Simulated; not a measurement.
**Stretching the Te chain started as a zigzag**

Wanted: energy, moment and open channels of the Te chain started as a zigzag from 12 % compression to 30 % stretch.

Method: DFT PBE, plane waves, PAW; relaxation of a chain's period, in the first sound run; inputs show where later runs differ.

Report form: the programs' logs are mostly left out.

### 1. The starting structure

The cell holds 2 atoms: 2 Te. Cell: a = 9.000 Å, b = 7.500 Å, c = 4.630 Å, α = 90.0°, β = 90.0°, γ = 90.0°. Vacuum lies along a and b. The structure's axis is c.

Structure file:

```cif
data_structure
_symmetry_space_group_name_H-M 'P 1'
_symmetry_Int_Tables_number 1
_cell_length_a 9.0000
_cell_length_b 7.5000
_cell_length_c 4.6302
_cell_angle_alpha 90.000
_cell_angle_beta 90.000
_cell_angle_gamma 90.000
_cell_volume 312.54
loop_
_atom_site_label
_atom_site_type_symbol
_atom_site_fract_x
_atom_site_fract_y
_atom_site_fract_z
_atom_site_occupancy
Te1 Te 0.43161 0.50000 0.00000 1
Te2 Te 0.56839 0.50000 0.50000 1
```

### 2. The relaxed wire

Band widths follow the bond lengths, so the chain is relaxed first. The atoms and the third cell vector are free; the box across stays fixed as vacuum. Moments are seeded so that a magnetic state can form if it lies lower. A Fermi-Dirac smearing is set since the result may be a metal. The pressure printed is a third of the stress's trace over the whole box, vacuum included; only the stress along the axis is relaxed.

Input file input.yaml:

```yaml
crystal:
  lattice:
    - [9.0, 0.0, 0.0]
    - [0.0, 7.5, 0.0]
    - [0.0, 0.0, 4.630177177]
  atoms:
    - { symbol: Te, position: [0.431613642, 0.5, 0.0], spin: 0.3 }
    - { symbol: Te, position: [0.568386358, 0.5, 0.5], spin: 0.3 }
magnetization:
  spin_polarized: true
kpoints:
  mp_grid: { grid: [1, 1, 18] }
scf:
  occupations: { method: fermi_dirac, width: 0.05 }
hamiltonian:
  xc: pbe
relax:
  cell: { fix: [a, b, alpha, beta, gamma] }
  max_steps: 60
```

On the command line:

```console
> dft run input.yaml --threads 4 --pin off --max-ram 8192MiB --backend cpu --events-out ev --progress --plain --runs-dir out
```

Elapsed: 53 s, on 4 threads of Arm Neoverse V2, shared host; peak memory 0.63 GiB.

Relaxation path:

| step | energy less that of the first step (eV) | largest force component (eV/Å) | pressure (GPa) | volume (Å³) |
| --- | --- | --- | --- | --- |
| 1 | 0.0000 | 1.7860 | 1.51 | 312.54 |
| 2 | -0.1680 | 0.8635 | -0.48 | 316.96 |
| 3 | -0.2185 | 0.1678 | 0.00 | 330.44 |
| 4 | -0.2411 | 0.1898 | 0.08 | 322.23 |
| 5 | -0.2103 | 0.2080 | 0.08 | 306.81 |
| 6 | -0.2458 | 0.1415 | 0.05 | 315.96 |
| 7 | -0.2483 | 0.0361 | 0.05 | 319.04 |
| 8 | -0.2486 | 0.0029 | 0.05 | 318.27 |
| 9* | -0.2488 | 0.0029 | 0.05 | 318.27 |

Relaxation steps marked * repeat the geometry before them on a plane-wave basis chosen anew for their cell, so energy and pressure can jump there. Relaxation step 5 was tried and not accepted.

The run keeps the 8 symmetry operations that it works with, so distortions that break them were not tested.

| cell as run | before | after | change |
| --- | --- | --- | --- |
| c (Å) | 4.630 | 4.715 | +1.8 % |

The atoms that moved most (Å, along periodic axes as changes of fractional coordinates times the final cell, across vacuum about the mean position):

| atom | dx | dy | dz | length |
| --- | --- | --- | --- | --- |
| Te1 | -0.110 | 0.000 | 0.000 | 0.110 |
| Te2 | 0.110 | 0.000 | 0.000 | 0.110 |

The relaxed structure:

```cif
data_structure
_symmetry_space_group_name_H-M 'P 1'
_symmetry_Int_Tables_number 1
_cell_length_a 9.0000
_cell_length_b 7.5000
_cell_length_c 4.7152
_cell_angle_alpha 90.000
_cell_angle_beta 90.000
_cell_angle_gamma 90.000
_cell_volume 318.27
loop_
_atom_site_label
_atom_site_type_symbol
_atom_site_fract_x
_atom_site_fract_y
_atom_site_fract_z
_atom_site_occupancy
Te1 Te 0.41938 0.50000 0.00000 1
Te2 Te 0.58062 0.50000 0.50000 1
```

Numbers from this step:

```yaml
energy_at_zero_smearing: -13959.1753 eV
cell_length_along_the_wire: 4.715 Å
```

The cell's length comes to 4.715 Å with no moment.

### 3. At a strained period, period over the relaxed period 0.88, k-mesh 1×1×20

This step: DFT PBE, plane waves, PAW; relaxation at a fixed period.

The period is set to 0.88 times the relaxed one and the atoms relax within it: the two rows can move towards or away from each other, so bond angles take up part of the strain.

The cell differs from the one that the last finished run ended in (c 4.715 → 4.149 Å).

input.yaml, the sections that differ from step 2:

```yaml
crystal:
  lattice:
    - [9.0, 0.0, 0.0]
    - [0.0, 7.5, 0.0]
    - [0.0, 0.0, 4.1493570128]
  atoms:
    - { symbol: Te, position: [0.419377527, 0.5, 0.0], spin: 0.3 }
    - { symbol: Te, position: [0.580622473, 0.5, 0.5], spin: 0.3 }
kpoints:
  mp_grid: { grid: [1, 1, 20] }
relax:
  max_steps: 40
# magnetization, scf, hamiltonian: as in step 2
```

Wall time 33 s (4 threads); peak memory 0.57 GiB; 60 s of CPU time.

The steps of the relaxation:

| step | energy less that of the first step (eV) | largest force component (eV/Å) |
| --- | --- | --- |
| 1 | 0.0000 | 3.2778 |
| 2 | -0.5474 | 0.1711 |
| 3 | -0.5495 | 0.0405 |
| 4 | -0.5496 | 0.0201 |
| 5 | -0.5497 | 0.0001 |

The run keeps the 8 symmetry operations that it works with, so distortions that break them were not tested.

The atoms that moved most (Å):

| atom | dx | dy | dz | length |
| --- | --- | --- | --- | --- |
| Te1 | -0.182 | 0.000 | 0.000 | 0.182 |
| Te2 | 0.182 | 0.000 | 0.000 | 0.182 |

The relaxed structure:

```cif
data_structure
_symmetry_space_group_name_H-M 'P 1'
_symmetry_Int_Tables_number 1
_cell_length_a 9.0000
_cell_length_b 7.5000
_cell_length_c 4.1494
_cell_angle_alpha 90.000
_cell_angle_beta 90.000
_cell_angle_gamma 90.000
_cell_volume 280.08
loop_
_atom_site_label
_atom_site_type_symbol
_atom_site_fract_x
_atom_site_fract_y
_atom_site_fract_z
_atom_site_occupancy
Te1 Te 0.39915 0.50000 0.00000 1
Te2 Te 0.60085 0.50000 0.50000 1
```

This step gave:

```yaml
energy_at_zero_smearing: -13958.9951 eV
```

The relaxation ends 275 meV an atom lower, with a largest force component of 1.0e-4 eV/Å. The starting moments have collapsed: the run ends non-magnetic.

### 4. At a set period, period over the relaxed period 0.88, k-mesh 1×1×20

This step: DFT PBE, plane waves, PAW; channels and complex bands of a perfect chain.

The period is set to 0.88 times the relaxed one: the two rows can move towards or away from each other, so bond angles take up part of the strain.

input.yaml, the sections that differ from step 3:

```yaml
crystal:
  lattice:
    - [9.0, 0.0, 0.0]
    - [0.0, 7.5, 0.0]
    - [0.0, 0.0, 4.1493570128]
  atoms:
    - { symbol: Te, position: [0.3991490869, 0.5, 0.0], spin: 0.3 }
    - { symbol: Te, position: [0.6008509131, 0.5, 0.5], spin: 0.3 }
output:
  transmission:
    e_range: [-2, 2]
    de: 0.035
    kmesh: [1, 1]
    reduced_basis: true
    leads: [[0, 0]]
  stress: true
# magnetization, kpoints, scf, hamiltonian: as in step 3
# relax: removed
```

Run time: 96 s. Hardware: 4 threads; peak memory 0.67 GiB.

Numbers from this step:

```
energy at zero smearing                                   : -13958.9985 eV
total moment                                              : 0.2122 μB
absolute moment                                           : 0.2233 μB
channels at the energy nearest the Fermi level, spin up   : 1
channels at the energy nearest the Fermi level, spin down : 2
conductance of the lead as this run defines it            : 1.512 G₀
band gap                                                  : 0 eV
```

Table of open channels of the lead by energy, zero at the Fermi level:

| energy (eV) | spin up | spin down |
| --- | --- | --- |
| -2.000 | 1 | 1 |
| -1.790 | 1 | 1 |
| -1.615 | 1 | 1 |
| -1.405 | 1 | 1 |
| -1.195 | 1 | 1 |
| -0.985 | 1 | 1 |
| -0.810 | 1 | 1 |
| -0.600 | 1 | 1 |
| -0.390 | 1 | 1 |
| -0.215 | 2 | 2 |
| -0.005 | 1 | 2 |
| 0.205 | 1 | 1 |
| 0.415 | 1 | 1 |
| 0.590 | 1 | 1 |
| 0.800 | 3 | 3 |
| 1.010 | 3 | 3 |
| 1.185 | 3 | 3 |
| 1.395 | 3 | 3 |
| 1.605 | 2 | 2 |
| 1.815 | 2 | 2 |

At the computed energy nearest the Fermi level there are 1 spin-up and 2 spin-down channels, and the thermal average gives 1.51 G₀.

### 5. At a strained period, period over the relaxed period 0.92, k-mesh 1×1×19

This step: DFT PBE, plane waves, PAW; relaxation at a fixed period.

The period is set to 0.92 times the relaxed one and the atoms relax within it: the two rows can move towards or away from each other, so bond angles take up part of the strain.

The cell differs from the one that the last finished run ended in (c 4.149 → 4.338 Å).

input.yaml, the sections that differ from step 4:

```yaml
crystal:
  lattice:
    - [9.0, 0.0, 0.0]
    - [0.0, 7.5, 0.0]
    - [0.0, 0.0, 4.3379641497]
  atoms:
    - { symbol: Te, position: [0.419377527, 0.5, 0.0], spin: 0.3 }
    - { symbol: Te, position: [0.580622473, 0.5, 0.5], spin: 0.3 }
kpoints:
  mp_grid: { grid: [1, 1, 19] }
relax:
  max_steps: 40
# magnetization, scf, hamiltonian: as in step 4
# output: removed
```

Elapsed: 30 s, on 4 threads; peak memory 0.57 GiB; 52 s of CPU time.

Step by step:

| step | energy less that of the first step (eV) | largest force component (eV/Å) |
| --- | --- | --- |
| 1 | 0.0000 | 1.6664 |
| 2 | -0.1212 | 0.8301 |
| 3 | -0.1872 | 0.3270 |
| 4 | -0.1965 | 0.0133 |
| 5 | -0.1965 | 0.0134 |
| 6 | -0.1966 | 0.0021 |

The run keeps the 8 symmetry operations that it works with, so distortions that break them were not tested.

The atoms that moved most (Å):

| atom | dx | dy | dz | length |
| --- | --- | --- | --- | --- |
| Te1 | -0.111 | 0.000 | 0.000 | 0.111 |
| Te2 | 0.111 | 0.000 | 0.000 | 0.111 |

Final coordinates:

```
Te
1.0
     9.00000    0.00000    0.00000
     0.00000    7.50000    0.00000
     0.00000    0.00000    4.33796
Te
2
Direct
  0.40705 0.50000 0.00000
  0.59295 0.50000 0.50000
```

The relaxation ends 98 meV an atom lower, with a largest force component of 0.0021 eV/Å. No moment survives the cycle: this start ends non-magnetic.

### 6. The chain at a fixed length, period over the relaxed period 0.92, k-mesh 1×1×19

This step: DFT PBE, plane waves, PAW; channels and complex bands of a perfect chain.

The period is set to 0.92 times the relaxed one: the two rows can move towards or away from each other, so bond angles take up part of the strain.

input.yaml, the sections that differ from step 5:

```yaml
crystal:
  lattice:
    - [9.0, 0.0, 0.0]
    - [0.0, 7.5, 0.0]
    - [0.0, 0.0, 4.3379641497]
  atoms:
    - { symbol: Te, position: [0.4070517607, 0.5, 0.0], spin: 0.3 }
    - { symbol: Te, position: [0.5929482393, 0.5, 0.5], spin: 0.3 }
output:
  transmission:
    e_range: [-2, 2]
    de: 0.035
    kmesh: [1, 1]
    reduced_basis: true
    leads: [[0, 0]]
  stress: true
# magnetization, kpoints, scf, hamiltonian: as in step 5
# relax: removed
```

Wall time 86 s (4 threads); peak memory 0.65 GiB; 3 min of CPU time.

At the computed energy nearest the Fermi level there are 2 spin-up and 2 spin-down channels, and the thermal average gives 1.99 G₀.

For the conductance of the lead as this run defines it, step 4 gave 1.51 G₀; this run, with period over the relaxed period 0.92 and k-mesh 1×1×19, gives 1.99 G₀ (+32 %).

### 7. Strain along the wire, period over the relaxed period 0.96, k-mesh 1×1×18

This step: DFT PBE, plane waves, PAW; relaxation at a fixed period.

The period is set to 0.96 times the relaxed one and the atoms relax within it: the two rows can move towards or away from each other, so bond angles take up part of the strain.

The cell differs from the one that the last finished run ended in (c 4.338 → 4.527 Å).

input.yaml, the sections that differ from step 6:

```yaml
crystal:
  lattice:
    - [9.0, 0.0, 0.0]
    - [0.0, 7.5, 0.0]
    - [0.0, 0.0, 4.5265712867]
  atoms:
    - { symbol: Te, position: [0.419377527, 0.5, 0.0], spin: 0.3 }
    - { symbol: Te, position: [0.580622473, 0.5, 0.5], spin: 0.3 }
kpoints:
  mp_grid: { grid: [1, 1, 18] }
relax:
  max_steps: 40
# magnetization, scf, hamiltonian: as in step 6
# output: removed
```

Elapsed: 19 s, on 4 threads; peak memory 0.59 GiB.

Step by step:

| step | energy less that of the first step (eV) | largest force component (eV/Å) |
| --- | --- | --- |
| 1 | 0.0000 | 0.6143 |
| 2 | 0.0095 | 0.6913 |
| 3 | -0.0305 | 0.0257 |
| 4 | -0.0305 | 0.0053 |

Relaxation step 2 was tried and not accepted.

The run keeps the 8 symmetry operations that it works with, so distortions that break them were not tested.

The atoms that moved most (Å):

| atom | dx | dy | dz | length |
| --- | --- | --- | --- | --- |
| Te1 | -0.055 | 0.000 | 0.000 | 0.055 |
| Te2 | 0.055 | 0.000 | 0.000 | 0.055 |

The relaxed structure:

```
Te
1.0
     9.00000    0.00000    0.00000
     0.00000    7.50000    0.00000
     0.00000    0.00000    4.52657
Te
2
Direct
  0.41327 0.50000 0.00000
  0.58673 0.50000 0.50000
```

The relaxation ends 15 meV an atom lower, with a largest force component of 0.0053 eV/Å. The starting moments have collapsed: the run ends non-magnetic.

### 8. The chain at a fixed length, period over the relaxed period 0.96, k-mesh 1×1×18

This step: DFT PBE, plane waves, PAW; channels and complex bands of a perfect chain.

The period is set to 0.96 times the relaxed one: the two rows can move towards or away from each other, so bond angles take up part of the strain.

input.yaml, the sections that differ from step 7:

```yaml
crystal:
  lattice:
    - [9.0, 0.0, 0.0]
    - [0.0, 7.5, 0.0]
    - [0.0, 0.0, 4.5265712867]
  atoms:
    - { symbol: Te, position: [0.4132691564, 0.5, 0.0], spin: 0.3 }
    - { symbol: Te, position: [0.5867308436, 0.5, 0.5], spin: 0.3 }
output:
  transmission:
    e_range: [-2, 2]
    de: 0.035
    kmesh: [1, 1]
    reduced_basis: true
    leads: [[0, 0]]
  stress: true
# magnetization, kpoints, scf, hamiltonian: as in step 7
# relax: removed
```

It took 74 s on 4 threads; peak memory 0.61 GiB.

At the computed energy nearest the Fermi level there are 2 spin-up and 2 spin-down channels, and the thermal average gives 2.00 G₀.

For the conductance of the lead as this run defines it, step 4 gave 1.51 G₀; this run, with period over the relaxed period 0.96 and k-mesh 1×1×18, gives 2.00 G₀ (+32 %).

### 9. At a strained period, period over the relaxed period 1, k-mesh 1×1×17

This step: DFT PBE, plane waves, PAW; relaxation at a fixed period.

The period is set to 1.0 times the relaxed one and the atoms relax within it, as the point of reference.

input.yaml, the sections that differ from step 8:

```yaml
crystal:
  lattice:
    - [9.0, 0.0, 0.0]
    - [0.0, 7.5, 0.0]
    - [0.0, 0.0, 4.7151784236]
  atoms:
    - { symbol: Te, position: [0.419377527, 0.5, 0.0], spin: 0.3 }
    - { symbol: Te, position: [0.580622473, 0.5, 0.5], spin: 0.3 }
kpoints:
  mp_grid: { grid: [1, 1, 17] }
relax:
  max_steps: 40
# magnetization, scf, hamiltonian: as in step 8
# output: removed
```

It took 11 s on 4 threads; peak memory 0.57 GiB.

Step by step:

| step | energy less that of the first step (eV) | largest force component (eV/Å) |
| --- | --- | --- |
| 1 | 0.0000 | 0.0982 |
| 2 | 0.0015 | 0.1792 |
| 3 | -0.0007 | 0.0058 |

Relaxation step 2 was tried and not accepted.

The run keeps the 8 symmetry operations that it works with, so distortions that break them were not tested.

The relaxed structure:

```
Te
1.0
     9.00000    0.00000    0.00000
     0.00000    7.50000    0.00000
     0.00000    0.00000    4.71518
Te
2
Cartesian
  3.7812 3.7500 0.0000
  5.2188 3.7500 2.3576
```

The relaxation ends 0.4 meV an atom lower, with a largest force component of 0.0058 eV/Å.

### 10. The chain at a fixed length, period over the relaxed period 1, k-mesh 1×1×17

This step: DFT PBE, plane waves, PAW; channels and complex bands of a perfect chain.

The period is set to 1.0 times the relaxed one, as the point of reference.

input.yaml, the sections that differ from step 9:

```yaml
crystal:
  lattice:
    - [9.0, 0.0, 0.0]
    - [0.0, 7.5, 0.0]
    - [0.0, 0.0, 4.7151784236]
  atoms:
    - { symbol: Te, position: [0.4201330306, 0.5, 0.0], spin: 0.3 }
    - { symbol: Te, position: [0.5798669694, 0.5, 0.5], spin: 0.3 }
output:
  transmission:
    e_range: [-2, 2]
    de: 0.035
    kmesh: [1, 1]
    reduced_basis: true
    leads: [[0, 0]]
  stress: true
# magnetization, kpoints, scf, hamiltonian: as in step 9
# relax: removed
```

The job ended after 63 s (4 threads; peak memory 0.59 GiB).

At the computed energy nearest the Fermi level there are 2 spin-up and 2 spin-down channels, and the thermal average gives 2.00 G₀.

Between step 4 and this run (period over the relaxed period 1 and k-mesh 1×1×17) the value for the conductance of the lead as this run defines it moves from 1.51 G₀ to 2.00 G₀ (+32 %).

### 11. Strain along the wire, period over the relaxed period 1.04, k-mesh 1×1×17

This step: DFT PBE, plane waves, PAW; relaxation at a fixed period.

The period is set to 1.04 times the relaxed one and the atoms relax within it: the two rows can move towards or away from each other, so bond angles take up part of the strain.

The cell differs from the one that the last finished run ended in (c 4.715 → 4.904 Å).

input.yaml, the sections that differ from step 10:

```yaml
crystal:
  lattice:
    - [9.0, 0.0, 0.0]
    - [0.0, 7.5, 0.0]
    - [0.0, 0.0, 4.9037855606]
  atoms:
    - { symbol: Te, position: [0.419377527, 0.5, 0.0], spin: 0.3 }
    - { symbol: Te, position: [0.580622473, 0.5, 0.5], spin: 0.3 }
relax:
  max_steps: 40
# magnetization, kpoints, scf, hamiltonian: as in step 10
# output: removed
```

Run time: 16 s. Hardware: 4 threads; peak memory 0.61 GiB.

The relaxation ends 11 meV an atom lower, with a largest force component of 7.3e-4 eV/Å.

### 12. The chain at a fixed length, period over the relaxed period 1.04, k-mesh 1×1×17

This step: DFT PBE, plane waves, PAW; channels and complex bands of a perfect chain.

The period is set to 1.04 times the relaxed one: the two rows can move towards or away from each other, so bond angles take up part of the strain.

input.yaml, the sections that differ from step 11:

```yaml
crystal:
  lattice:
    - [9.0, 0.0, 0.0]
    - [0.0, 7.5, 0.0]
    - [0.0, 0.0, 4.9037855606]
  atoms:
    - { symbol: Te, position: [0.4245888753, 0.5, 0.0], spin: 0.3 }
    - { symbol: Te, position: [0.5754111247, 0.5, 0.5], spin: 0.3 }
output:
  transmission:
    e_range: [-2, 2]
    de: 0.035
    kmesh: [1, 1]
    reduced_basis: true
    leads: [[0, 0]]
  stress: true
# magnetization, kpoints, scf, hamiltonian: as in step 11
# relax: removed
```

Elapsed: 72 s, on 4 threads; peak memory 0.62 GiB; 2.7 min of CPU time.

At the computed energy nearest the Fermi level there are 2 spin-up and 2 spin-down channels, and the thermal average gives 2.00 G₀. The change of length costs 0.032 eV a cell and leaves no moment.

### 13. Strain along the wire, period over the relaxed period 1.08, k-mesh 1×1×16

This step: DFT PBE, plane waves, PAW; relaxation at a fixed period.

The period is set to 1.08 times the relaxed one and the atoms relax within it: the two rows can move towards or away from each other, so bond angles take up part of the strain.

The cell differs from the one that the last finished run ended in (c 4.904 → 5.092 Å).

input.yaml, the sections that differ from step 12:

```yaml
crystal:
  lattice:
    - [9.0, 0.0, 0.0]
    - [0.0, 7.5, 0.0]
    - [0.0, 0.0, 5.0923926975]
  atoms:
    - { symbol: Te, position: [0.419377527, 0.5, 0.0], spin: 0.3 }
    - { symbol: Te, position: [0.580622473, 0.5, 0.5], spin: 0.3 }
kpoints:
  mp_grid: { grid: [1, 1, 16] }
relax:
  max_steps: 40
# magnetization, scf, hamiltonian: as in step 12
# output: removed
```

The job ended after 22 s (4 threads; peak memory 0.61 GiB; 40 s of CPU time).

The relaxation ends 39 meV an atom lower, with a largest force component of 0.0015 eV/Å.

[end of part 1 of 2]

[Logs are printed without paths, hosts, clocks, repeated set-up lines and the standing remarks that a program may print on its own settings, such as how far it seeks lower states.]

[Hosts, paths, dates, database ids (printed as entryN), source tags and the programs' standing remarks are cut or masked in the printed files.]
